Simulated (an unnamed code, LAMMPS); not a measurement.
# A ladder of settings on liquid hydrogen fluoride at 273 K (184 atoms), part 2 of 4

One fixed geometry of liquid hydrogen fluoride at 273 K (184 atoms) is solved on a ladder of settings. A setting counts as converged where the r.m.s. difference of forces stays under 1 % of the r.m.s. force.

unnamed code; Kohn-Sham DFT, PBE, PAW (set soft_2), plane waves.

The cell: 92 F and 92 H. The starting topology of bonds comes from the classical model. The Brillouin zone is sampled at Γ only, in a cell whose shortest periodic width is 15 Å.

So far. Step 4 (Support functions high): Forces differ from the reference by 16 meV/Å r.m.s., 2.3 % of their size, over a tolerance of 1 %; the energy by -7.3 meV/atom and the pressure by -0.051 GPa. It took 14 min and 20 cycles; the reference's time can't be set against it, since the two runs asked for unlike analyses. The two runs also began from different starting densities, which bears on cycles and time.

## Step 5: Cutoff 300 eV

A lower cutoff means fewer plane waves; the question is what that does to the forces. It goes from 420 to 300 eV.

This step: Kohn-Sham DFT, PBE, PAW (set soft_2), plane waves (unnamed code).

Input file input.yaml:

```yaml
crystal:
  lattice:
    - [14.50261, 0.0, 0.0]
    - [0.0, 14.50261, 0.0]
    - [0.0, 0.0, 14.50261]
  atoms:
    [... the 184 atom lines of step 3 ...]
kpoints:
  mp_grid: { grid: [1, 1, 1] }
hamiltonian:
  xc: pbe
scf:
  occupations: { method: gaussian, width: 0.05 }
output:
  forces: true
  stress: true
  populations: true
  dos:
    method: { smearing: { sigma: 0.15 } }
    de: 0.1
    projected: { site_lists: { F: [F], H: [H] } }
  eigenvalues: true
basis:
  ecutwfc: "300 eV"
```

Started as:

```bash
dft run input.yaml --threads 16 --pin off --max-ram 31232MiB --backend cpu --events-out ev --progress --plain --runs-dir out
```

Numbers of over 12 decimals in the logs are rounded to 6 here.

Log:

```text
Warning: basis.ecutwfc = 300 eV is below the records' recommended 420 eV, and the density's cutoff is lower with it unless basis.ecutrho_ratio is high enough to keep the records' density cutoff: compare with a run at a higher cutoff
[...]
Crystal: 184 atoms, lattice volume = 3050.272 Å³
Basis set: ecut = 300 eV, 36041 PW (Γ), exchange–correlation on 180×180×180 points (8 copies of the dense FFT grid, shifted against one another)
Bands: 552, of which v1, the nominal top of the filled ones, is band 368 counted from 1 (367 counted from 0)
Symmetry: 1 space group operations
[...]
k-points: 1
[...]
SCF iter   1: F=—  HF=-75786.077728 eV  |F-HF|=—  |Δ(HF+E_count)|=         —  Δρ=2.06e-2  dr2=2.71e0  ethr=1.77e-3  ⟨swp⟩=6.0  Hψ=2247  notcnv=0  defer=165
[...]
SCF iter   8: F=-75785.212790 eV  HF=-75785.212790 eV  |F-HF|=1.85e-8  |Δ(HF+E_count)|=   5.32e-7  Δρ=3.03e-6  dr2=8.81e-8  ethr=1.36e-11  ⟨swp⟩=16.0  Hψ=4393  notcnv=0
SCF 1 converged in 8 iterations: F = -75785.212790 eV  dr2 = 8.81e-8
[...]
SCF converged after 8 iterations
Free energy (F): -75785.212790 eV
[...]
Internal energy: -75785.212790 eV  (E = F + TS)
E sigma→0 (E₀):  -75785.212790 eV
Fermi energy:    -2.365236 eV
[...]
--- Forces (eV/Å), atoms counted from 1 ---
  atom   1  F     -1.32923437     1.07468293    -0.97746416
  atom   2  H      0.53502174    -0.06450653     0.30946014
  atom   3  F      1.30986367    -0.23610756    -0.13713150
  atom   4  H     -0.94573064     0.06117895    -0.13965128
  atom   5  F      0.09357010     1.17486058    -0.98405338
  atom   6  H     -0.21154442    -0.47789481    -0.57430065
  atom   7  F     -0.42546845    -0.07851174    -0.49884135
  atom   8  H      0.20877990    -0.18601015    -0.15472420
  atom   9  F      1.73131780    -0.45243558    -1.05834988
  atom  10  H     -0.01360616    -0.03449373     0.25179161
  atom  11  F     -0.21433478     0.49465338     1.36117471
  atom  12  H     -0.58676949    -0.31767687    -1.78847680
  atom  13  F     -0.26268101    -0.10322594     0.59929423
  atom  14  H      0.15638488    -0.03794019    -0.62452232
[...]
atom 183  F      1.53508624     0.59633247     1.31716559
  atom 184  H     -0.45967998    -0.37342009    -0.44600464
  max |Σ_I F_I| component: 2.11e-4 eV/Å
--- Stress (GPa, compression-positive) ---
        3.264038      -0.207277       0.218924
       -0.207277       2.600418      -0.345707
        0.218924      -0.345707       3.463539
  P = ⅓ Tr σ = 3.1093 GPa (31.093 kbar)
--- Band table (eV) ---
[...]
--- Löwdin populations: 184 sites ---
  site symbol       q [e]
     0      F      7.4615
     1      H      0.5029
     2      F      7.4339
[...]
183      H      0.4970
  spilling = 0.006131 (of n_electrons = 736.000000)
```

Wall time 25 s (16 threads of Arm Neoverse N1, shared host); peak memory 2.9 GiB; 6 min of CPU time.

The program notes that the cutoff lies under the one recommended for these potentials.

Forces differ from the reference by 72 meV/Å r.m.s., 10 % of their size, far over a tolerance of 1 %; the energy by +341 meV/atom and the pressure by -0.066 GPa. The setting is coarser than the default on purpose.

## Step 6: Charge +1 (smearing 0.025 eV, spin polarised)

One electron is taken out with the atoms held, which probes the frontier levels; spin is allowed. Besides, the occupations change to fermi-dirac smearing of 0.025 eV.

input.yaml, the sections that differ from step 5:

```yaml
total_charge: 1
scf:
  occupations: { method: fermi_dirac, width: 0.025 }
  lower_state_search: "off"
output:
  forces: true
  stress: true
  populations: true
  dos:
    method: { smearing: { sigma: 0.08 } }
    de: 0.1
    projected: { site_lists: { F: [F], H: [H] } }
  eigenvalues: true
  write_density: true
  write_potential: true
  volumetric_format: npy
magnetization:
  spin_polarized: true
# crystal, kpoints, hamiltonian: as in step 5
# basis: removed
```

Log:

```text
[...]
Crystal: 184 atoms, lattice volume = 3050.272 Å³
Basis set: ecut = 420 eV, 59757 PW (Γ), exchange–correlation on 200×200×200 points (8 copies of the dense FFT grid, shifted against one another)
Bands: 552, of which v1, the nominal top of the filled ones, is band 368 counted from 1 (367 counted from 0)
Symmetry: 1 space group operations
[...]
k-points: 1
[...]
SCF iter   1: F=—  HF=-75875.041330 eV  |F-HF|=—  |Δ(HF+E_count)|=         —  Δρ=3.99e-2 (↑3.99e-2 ↓3.99e-2)  dr2=1.18e2  dr2_m=0.00e0  M=0.000 μB ∫|m|=0.000 μB  β_m=0.30  ethr=3.10e-3  ⟨swp⟩=7.0  Hψ=2482  notcnv=0  defer=68
[...]
spin=Collinear: Resta preconditioning applied to the charge; magnetization (m = ρ↑ − ρ↓) channel mixes plain (no charge-response kernel on spin).
SCF iter   2: F=—  HF=-75845.401605 eV  |F-HF|=—  |Δ(HF+E_count)|=    2.96e1  Δρ=1.84e-2 (↑1.84e-2 ↓1.84e-2)  dr2=2.50e1  dr2_m=0.00e0  M=0.000 μB ∫|m|=0.000 μB  β_m=0.38  ethr=3.10e-3  ⟨swp⟩=2.0  Hψ=985  notcnv=0  defer=177
SCF iter   3: F=—  HF=-75844.111788 eV  |F-HF|=—  |Δ(HF+E_count)|=    1.29e0  Δρ=1.23e-2 (↑1.23e-2 ↓1.23e-2)  dr2=1.23e1  dr2_m=0.00e0  M=0.000 μB ∫|m|=0.000 μB  β_m=0.34  ethr=3.10e-3  ⟨swp⟩=3.0  Hψ=1012  notcnv=0  defer=177
[...]
SCF iter  79: F=-75841.702306 eV  HF=-75841.702306 eV  |F-HF|=5.28e-9  |Δ(HF+E_count)|=  7.28e-11  Δρ=3.53e-7 (↑1.30e-7 ↓3.53e-7)  dr2=5.90e-9  dr2_m=1.05e-9  M=0.579 μB ∫|m|=0.611 μB  β_m=0.11  ethr=1.00e-12  ⟨swp⟩=5.0  Hψ=4376  notcnv=0
SCF iter  80: F=-75841.702306 eV  HF=-75841.702306 eV  |F-HF|=1.31e-10  |Δ(HF+E_count)|=  4.37e-11  Δρ=1.36e-7 (↑1.03e-7 ↓1.36e-7)  dr2=3.72e-10  dr2_m=2.54e-10  M=0.579 μB ∫|m|=0.611 μB  ethr=1.00e-12  ⟨swp⟩=5.0  Hψ=4343  notcnv=0
SCF 1 converged in 80 iterations: F = -75841.702306 eV  dr2 = 3.72e-10
[...]
SCF converged after 80 iterations
Magnetization: 0.5787 μB (367.7893 up, 367.2107 down)
Absolute magnetization: 0.6114 μB (∫|ρ↑−ρ↓|, with the PAW one-centre terms)
[...]
Per-site moments (μB) at R_I (Å): [(0.000816489, 0.398815), (-8.609570376462876e-6, 0.398815), (5.587677459513295e-5, 0.389973), (-1.3364742899419314e-6, 0.389973), (0.000111746, 0.393422), [...]
Free energy (F): -75841.702306 eV
[...]
Internal energy: -75841.604705 eV  (E = F + TS)
E sigma→0 (E₀):  -75841.653505 eV
Entropy (-TS):   -0.097601 eV (-0.530 meV/atom)
Fermi energy:    -6.394239 eV
[...]
Σ components = -75841.702306   (vs F -75841.702306, Δ=0.00e0)
--- Forces (eV/Å), atoms counted from 1 ---
  atom   1  F     -1.37193071     1.11335601    -1.01702997
  atom   2  H      0.62075892    -0.14698603     0.39068541
  atom   3  F      1.38359702    -0.19577776    -0.04959893
  atom   4  H     -1.00366079     0.02865064    -0.18887198
[...]
atom 184  H     -0.65187795    -0.44861208    -0.55282341
  max |Σ_I F_I| component: 1.52e-5 eV/Å
--- Stress (GPa, compression-positive) ---
        3.331870      -0.197295       0.255295
       -0.197295       2.679744      -0.352482
        0.255295      -0.352482       3.566917
  P = ⅓ Tr σ = 3.1928 GPa (31.928 kbar)
--- Band table (eV) ---
[...]
--- Löwdin populations: 184 sites ---
  site symbol       q [e]    m [muB]
     0      F      7.4407     0.0019
     1      H      0.5100    -0.0000
     2      F      7.4200     0.0001
[...]
183      H      0.5045    -0.0000
  spilling = 0.006697 (of n_electrons = 735.000000)
```

Wall time 4.6 min (16 threads); peak memory 7.8 GiB.

The program notes that spin was on with no starting moments.

Keys that differ from the reference: magnetization.spin_polarized = true, scf.lower_state_search = "off", scf.occupations.method = "fermi_dirac", scf.occupations.width = 0.025 and total_charge = 1.

Forces differ from the reference by 53 meV/Å r.m.s., 7.7 % of their size. It took 7.7 times the reference's time (shared host, so rough). The two runs also began from different starting densities, which bears on cycles and time. The charged cell sits on a uniform background, and 12 levels, counted over both spins, are partly filled, with a moment of 0.58 μB; smearing, self-interaction or a start without moments can each leave the charge so.

Numbers from this run:

| Quantity | Value |
| --- | --- |
| free energy | -75841.7023 eV |
| free energy per atom | -412.1832 eV/atom |
| SCF cycles | 80 |
| pressure | 3.193 GPa |
| r.m.s. force component | 0.6824 eV/Å |
| longest force | 3.028 eV/Å |
| Fermi energy | -6.394 eV |
| levels partly filled by over 2 per cent | 12 |
| total moment | 0.5787 μB |
| absolute moment | 0.6114 μB |
| spilling of the projection | 0.006697 |

Length of the force by element:

| element | coordination | atoms | mean length of the force (eV/Å) | spread | least | most |
| --- | --- | --- | --- | --- | --- | --- |
| F | all | 92 | 1.28 | 0.599 | 0.297 | 3.03 |
| H | all | 92 | 0.771 | 0.463 | 0.0968 | 2.12 |

Löwdin charges by element (they lack the spilled electrons, 0.027 e an atom on average):

| element | coordination | atoms | mean charge (e) | spread | least | most |
| --- | --- | --- | --- | --- | --- | --- |
| F | all | 92 | -0.429 | 0.0163 | -0.465 | -0.388 |
| H | all | 92 | 0.493 | 0.0074 | 0.479 | 0.519 |

States in the cell by windows of 1 eV, zero at the Fermi level; the larger projections on atomic orbitals stand beside the total:

| from (eV) | to (eV) | total up | total down | F p | H s |
| --- | --- | --- | --- | --- | --- |
| -18 | -9 | 0.0 | 0.0 | 0.0 | 0.0 |
| -9 | -8 | 0.4 | 0.3 | 0.5 | 0.2 |
| -8 | -7 | 17.2 | 17.2 | 25.3 | 7.2 |
| -7 | -6 | 15.0 | 15.0 | 22.5 | 5.4 |
| -6 | -5 | 13.6 | 13.6 | 21.2 | 3.8 |
| -5 | -4 | 10.3 | 10.3 | 16.7 | 2.2 |
| -4 | -3 | 14.1 | 14.1 | 24.1 | 2.0 |
| -3 | -2 | 20.1 | 19.9 | 36.5 | 1.3 |
| -2 | -1 | 60.3 | 59.8 | 119.0 | 0.3 |
| -1 | 0 | 124.0 | 123.3 | 246.4 | 0.2 |
| 0 | 1 | 0.9 | 2.4 | 3.4 | 0.0 |
| 1 | 5 | 0.0 | 0.0 | 0.0 | 0.0 |

The curve was stored every 0.100 eV, coarse against its broadening of 0.08 eV, so these counts are rough.

Between -23 and -18 eV lie 184 more states.

The levels nearest the highest filled one (over half full), pooled over k-points and spins:

| level less the highest filled one (eV) | occupation |
| --- | --- |
| -0.0444 | 0.955 |
| -0.0416 | 0.95 |
| -0.0312 | 0.926 |
| -0.0227 | 0.899 |
| -0.0185 | 0.883 |
| 0 | 0.782 |
| 7.69 | 0 |
| 7.69 | 0 |
| 8.48 | 0 |
| 8.48 | 0 |
| 8.52 | 0 |
| 8.52 | 0 |

Spin density in the bc plane at fractional x = 0.200, with atoms of F and H within 0.2 Å of it.

Ten even steps from '0' (-0.09 × 1e-2 e/Å³) to '9' (7.18 × 1e-2 e/Å³), each cell a mean:
```
00000000000000000000000000000000000000000
00000000000000000000000000000000000000000
00000000000000000000000000100000000000000
00000000000000000000000000000000000000000
00000000000000000000000000000000000000000
00000000000001100000000000000000000000000
00000000000000000000000000000000000000000
00000000000000000000000000000000000000000
00000000000000000000000000000000000000000
00000000000000000000000000000000000000000
00000000000000000000000000000000000000000
00000000000000000000000000000000000048410
00000000000000000000000000000000000034000
00000000000000000000000000000000000000000
30000000000000000000000000000000000000002
91000000000000000000000000000000000000018
00000000000000000000000000000000000000000
00000000000000000000000000000000000000000
00000000000000000000000000000000000000000
00000000000000000000000000000000000000000
00000000000000000000000000000000000000000
00000000000000000000000000000000000000000
00000000000000000000000000000000000000000
00000000000000000000000000000000000000000
```
Columns run along b (14.5 Å), rows up along c (14.5 Å). Atoms in or near the plane, at fractional coordinates: F at (0.38, 0.47), H at (0.45, 0.18), H at (0.72, 0.93), H at (0.55, 0.36), H at (0.76, 0.44), H at (0.10, 0.57), F at (0.64, 0.87), H at (0.59, 0.84), F at (0.91, 0.50), F at (0.50, 0.81), H at (0.44, 0.78).

Valence density in the bc plane at fractional x = 0.200, with atoms of F and H within 0.2 Å of it. It is the smooth field of the valence electrons, not physical close to the nuclei.

Values in units of 1e0 e/Å³, 13 rows by 16 columns, each cell a mean:
```
0.0 0.0 0.0 0.0 0.0 0.0 0.0 0.0 0.0 0.1 0.2 0.7 3.2 0.4 0.0 0.0
0.0 0.0 0.0 0.0 0.0 0.0 0.0 0.3 0.4 1.2 5.5 0.4 0.1 0.0 0.0 0.0
0.0 0.0 0.0 0.0 0.1 1.4 0.5 3.2 4.2 0.5 0.6 0.1 0.0 0.0 0.0 0.0
0.0 0.0 0.0 0.0 0.2 2.9 0.6 0.2 0.1 0.0 0.0 0.0 0.0 0.0 0.0 0.0
0.0 0.2 0.1 0.0 0.0 0.0 0.1 0.1 0.0 0.0 0.0 0.0 0.0 0.0 0.0 0.0
0.1 0.8 0.4 0.0 0.0 0.0 0.2 0.1 0.0 0.0 0.0 0.0 0.0 0.1 0.7 0.2
0.0 0.1 0.0 0.0 0.0 1.8 3.9 0.1 0.0 0.0 0.0 0.4 0.4 0.2 4.9 1.6
0.8 0.0 0.0 0.0 0.0 0.6 1.3 0.1 0.1 0.1 0.0 0.2 0.6 0.1 0.2 0.9
2.3 0.1 0.0 0.0 0.0 0.0 0.0 0.0 0.5 0.3 0.0 0.1 0.3 0.1 0.0 1.5
0.0 0.0 0.0 0.0 0.1 0.2 1.4 0.2 0.0 0.0 0.0 0.0 0.0 0.0 0.0 0.0
0.0 0.0 0.0 0.0 0.0 0.3 2.9 0.9 0.2 0.0 0.0 0.0 0.0 0.0 0.0 0.0
0.0 0.0 0.0 0.0 0.0 0.0 0.0 0.3 0.9 0.1 0.0 0.0 0.0 0.0 0.0 0.0
0.0 0.0 0.0 0.0 0.0 0.0 0.0 0.0 0.1 0.0 0.0 0.1 0.6 0.1 0.0 0.0
```
Columns run along b (14.5 Å), rows up along c (14.5 Å). Atoms in or near the plane, at fractional coordinates: F at (0.38, 0.47), H at (0.45, 0.18), H at (0.72, 0.93), H at (0.55, 0.36), H at (0.76, 0.44), H at (0.10, 0.57), F at (0.64, 0.87), H at (0.59, 0.84), F at (0.91, 0.50), F at (0.50, 0.81), H at (0.44, 0.78).

## Step 7: Own harder PAW set (1050 eV)

Another set of potentials is tried, to see how much of the result hangs on them. Both sets freeze the same number of core electrons. Besides, the cutoff goes from 420 to 1050 eV.

This step: Kohn-Sham DFT, PBE, PAW (dft set), plane waves (unnamed code).

input.yaml, the sections that differ from step 6:

```yaml
hamiltonian:
  xc: pbe
  pseudopotentials: { kind: paw, source: dft }
scf:
  occupations: { method: gaussian, width: 0.05 }
output:
  forces: true
  stress: true
  populations: true
  dos:
    method: { smearing: { sigma: 0.15 } }
    de: 0.1
    projected: { site_lists: { F: [F], H: [H] } }
  eigenvalues: true
# crystal, kpoints: as in step 6
# total_charge: removed
# magnetization: removed
```

Log:

```text
[...]
Crystal: 184 atoms, lattice volume = 3050.272 Å³
Basis set: ecut = 1050 eV, 235497 PW (Γ), exchange–correlation on 320×320×320 points (8 copies of the dense FFT grid, shifted against one another)
Bands: 552, of which v1, the nominal top of the filled ones, is band 368 counted from 1 (367 counted from 0)
Symmetry: 1 space group operations
[...]
k-points: 1
[...]
SCF iter   1: F=—  HF=-75882.013944 eV  |F-HF|=—  |Δ(HF+E_count)|=         —  Δρ=8.01e-2  dr2=1.14e2  ethr=3.10e-3  ⟨swp⟩=5.0  Hψ=2542  notcnv=0  defer=101
[...]
SCF iter   9: F=—  HF=-75849.403852 eV  |F-HF|=—  |Δ(HF+E_count)|=   1.09e-8  Δρ=4.29e-6  dr2=2.62e-7  ethr=2.62e-10  ⟨swp⟩=4.0  Hψ=1033  notcnv=0  defer=177
SCF iter  10: F=-75849.403852 eV  HF=-75849.403852 eV  |F-HF|=1.83e-8  |Δ(HF+E_count)|=   4.63e-8  Δρ=1.39e-6  dr2=2.71e-8  ethr=1.36e-11  ⟨swp⟩=17.0  Hψ=4170  notcnv=0
SCF 1 converged in 10 iterations: F = -75849.403852 eV  dr2 = 2.71e-8
[...]
SCF converged after 10 iterations
Free energy (F): -75849.403852 eV
[...]
Internal energy: -75849.403852 eV  (E = F + TS)
E sigma→0 (E₀):  -75849.403852 eV
Fermi energy:    -2.348388 eV
[...]
Σ components = -75849.403852   (vs F -75849.403852, Δ=0.00e0)
--- Forces (eV/Å), atoms counted from 1 ---
  atom   1  F     -1.35188171     1.09282089    -0.98890889
  atom   2  H      0.62080844    -0.11986706     0.38101214
  atom   3  F      1.34299473    -0.20521982    -0.07661285
  atom   4  H     -0.98444647     0.04132531    -0.17159640
[...]
atom 184  H     -0.56656118    -0.40456515    -0.50963179
  max |Σ_I F_I| component: 2.77e-5 eV/Å
--- Stress (GPa, compression-positive) ---
        3.237228      -0.188717       0.247715
       -0.188717       2.595987      -0.326714
        0.247715      -0.326714       3.448699
  P = ⅓ Tr σ = 3.0940 GPa (30.940 kbar)
--- Band table (eV) ---
[...]
--- Löwdin populations: 184 sites ---
  site symbol       q [e]
     0      F      7.4434
     1      H      0.5154
     2      F      7.4158
[...]
183      H      0.5098
  spilling = 0.006874 (of n_electrons = 736.000000)
```

The job ended after 2.3 min (16 threads; peak memory 15 GiB).

Keys that differ from the reference: hamiltonian.pseudopotentials.kind = "paw" and hamiltonian.pseudopotentials.source = "dft".

Forces differ from the reference by 31 meV/Å r.m.s., 4.5 % of their size; the pressure by -0.081 GPa. It took 2.3 min and 10 cycles; the reference's time can't be set against it, since the two runs asked for unlike analyses.

[end of part 2 of 4]

[Logs are printed without paths, hosts, clocks, repeated set-up lines and the standing remarks that a program may print on its own settings, such as how far it seeks lower states.]

[Hosts, paths, dates, database ids (printed as entryN), source tags and the programs' standing remarks are cut or masked in the printed files.]
